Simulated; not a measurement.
Antimonene bilayer (AA) in a perpendicular field. The cell holds 4 atoms: 4 Sb. Its edges and angles: a = 4.080 Å, b = 4.080 Å, c = 24.273 Å, α = 90.0°, β = 90.0°, γ = 120.0°. Regions: layer 1: antimonene, 2 atoms (2 Sb); layer 2: antimonene, 2 atoms (2 Sb). Vacuum lies along c. The calculation used plane-wave DFT, PBE-D3(BJ), built-in PAW (and 3 further levels or steps), with cutoff 420 eV, 12×12×1 k-mesh, smearing width 0.05 eV, 2 layers, stack antimonene bilayer (AA) in one of its runs. The gap without field is 0.211 eV and the ionisation energy, upper face is 4.33 eV. The electron affinity, upper face is 4.12 eV. The equivalent conductor thickness, atoms held is 8.93 Å. It took 11 runs, 6.4 min in all on 4 threads of Arm Neoverse V2, shared host (the runs of this entry). The induced dipole equals that of a perfect conductor 8.93 Å thick, while the outer atoms lie 6.27 Å apart; an out-of-plane ε follows only once a thickness t is chosen, by 1 − 1/ε = 8.93 Å / t. The gap stays within 0.01 eV of 0.21 eV over the fields run, up to 0.25 V/Å in size. The program's warnings: xc potential rough in thin density. Semilocal functionals give gaps that are too small, and excitons are not included. The field series itself is without spin-orbit coupling.

Cl-GeGe-Cl chair monolayer in a perpendicular field. The cell holds 4 atoms: 2 Cl and 2 Ge. Its edges and angles: a = 4.148 Å, b = 4.148 Å, c = 23.051 Å, α = 90.0°, β = 90.0°, γ = 120.0°. Vacuum lies along c. The calculation used plane-wave DFT, PBE-D3(BJ), built-in PAW (and 3 further levels or steps), with cutoff 420 eV, 12×12×1 k-mesh, smearing width 0.02585 eV, 1 layers, stack Cl-GeGe-Cl chair monolayer in one of its runs. The gap without field is 0.166 eV and the ionisation energy, upper face is 6.17 eV. The electron affinity, upper face is 6.01 eV, the equivalent conductor thickness, atoms held is 5.73 Å and the equivalent conductor thickness, atoms relaxed is 5.96 Å. It took 13 runs, 4.3 min in all on 4 threads of Arm Neoverse V2, shared host (the runs of this entry). The induced dipole equals that of a perfect conductor 5.73 Å thick, while the outer atoms lie 5.05 Å apart; an out-of-plane ε follows only once a thickness t is chosen, by 1 − 1/ε = 5.73 Å / t. The gap stays within 0.01 eV of 0.17 eV over the fields run, up to 0.35 V/Å in size. The program's warnings: xc potential rough in thin density. Semilocal functionals give gaps that are too small, and excitons are not included. The field series itself is without spin-orbit coupling.

[Hosts, paths, dates, database ids (printed as entryN), source tags and the programs' standing remarks are cut or masked in the printed files.]

[Maps of the electrostatic potential energy from the program leave out the sawtooth potential of an applied field or a dipole correction, so their vacuum need not be flat; planar profiles and work functions include it.]
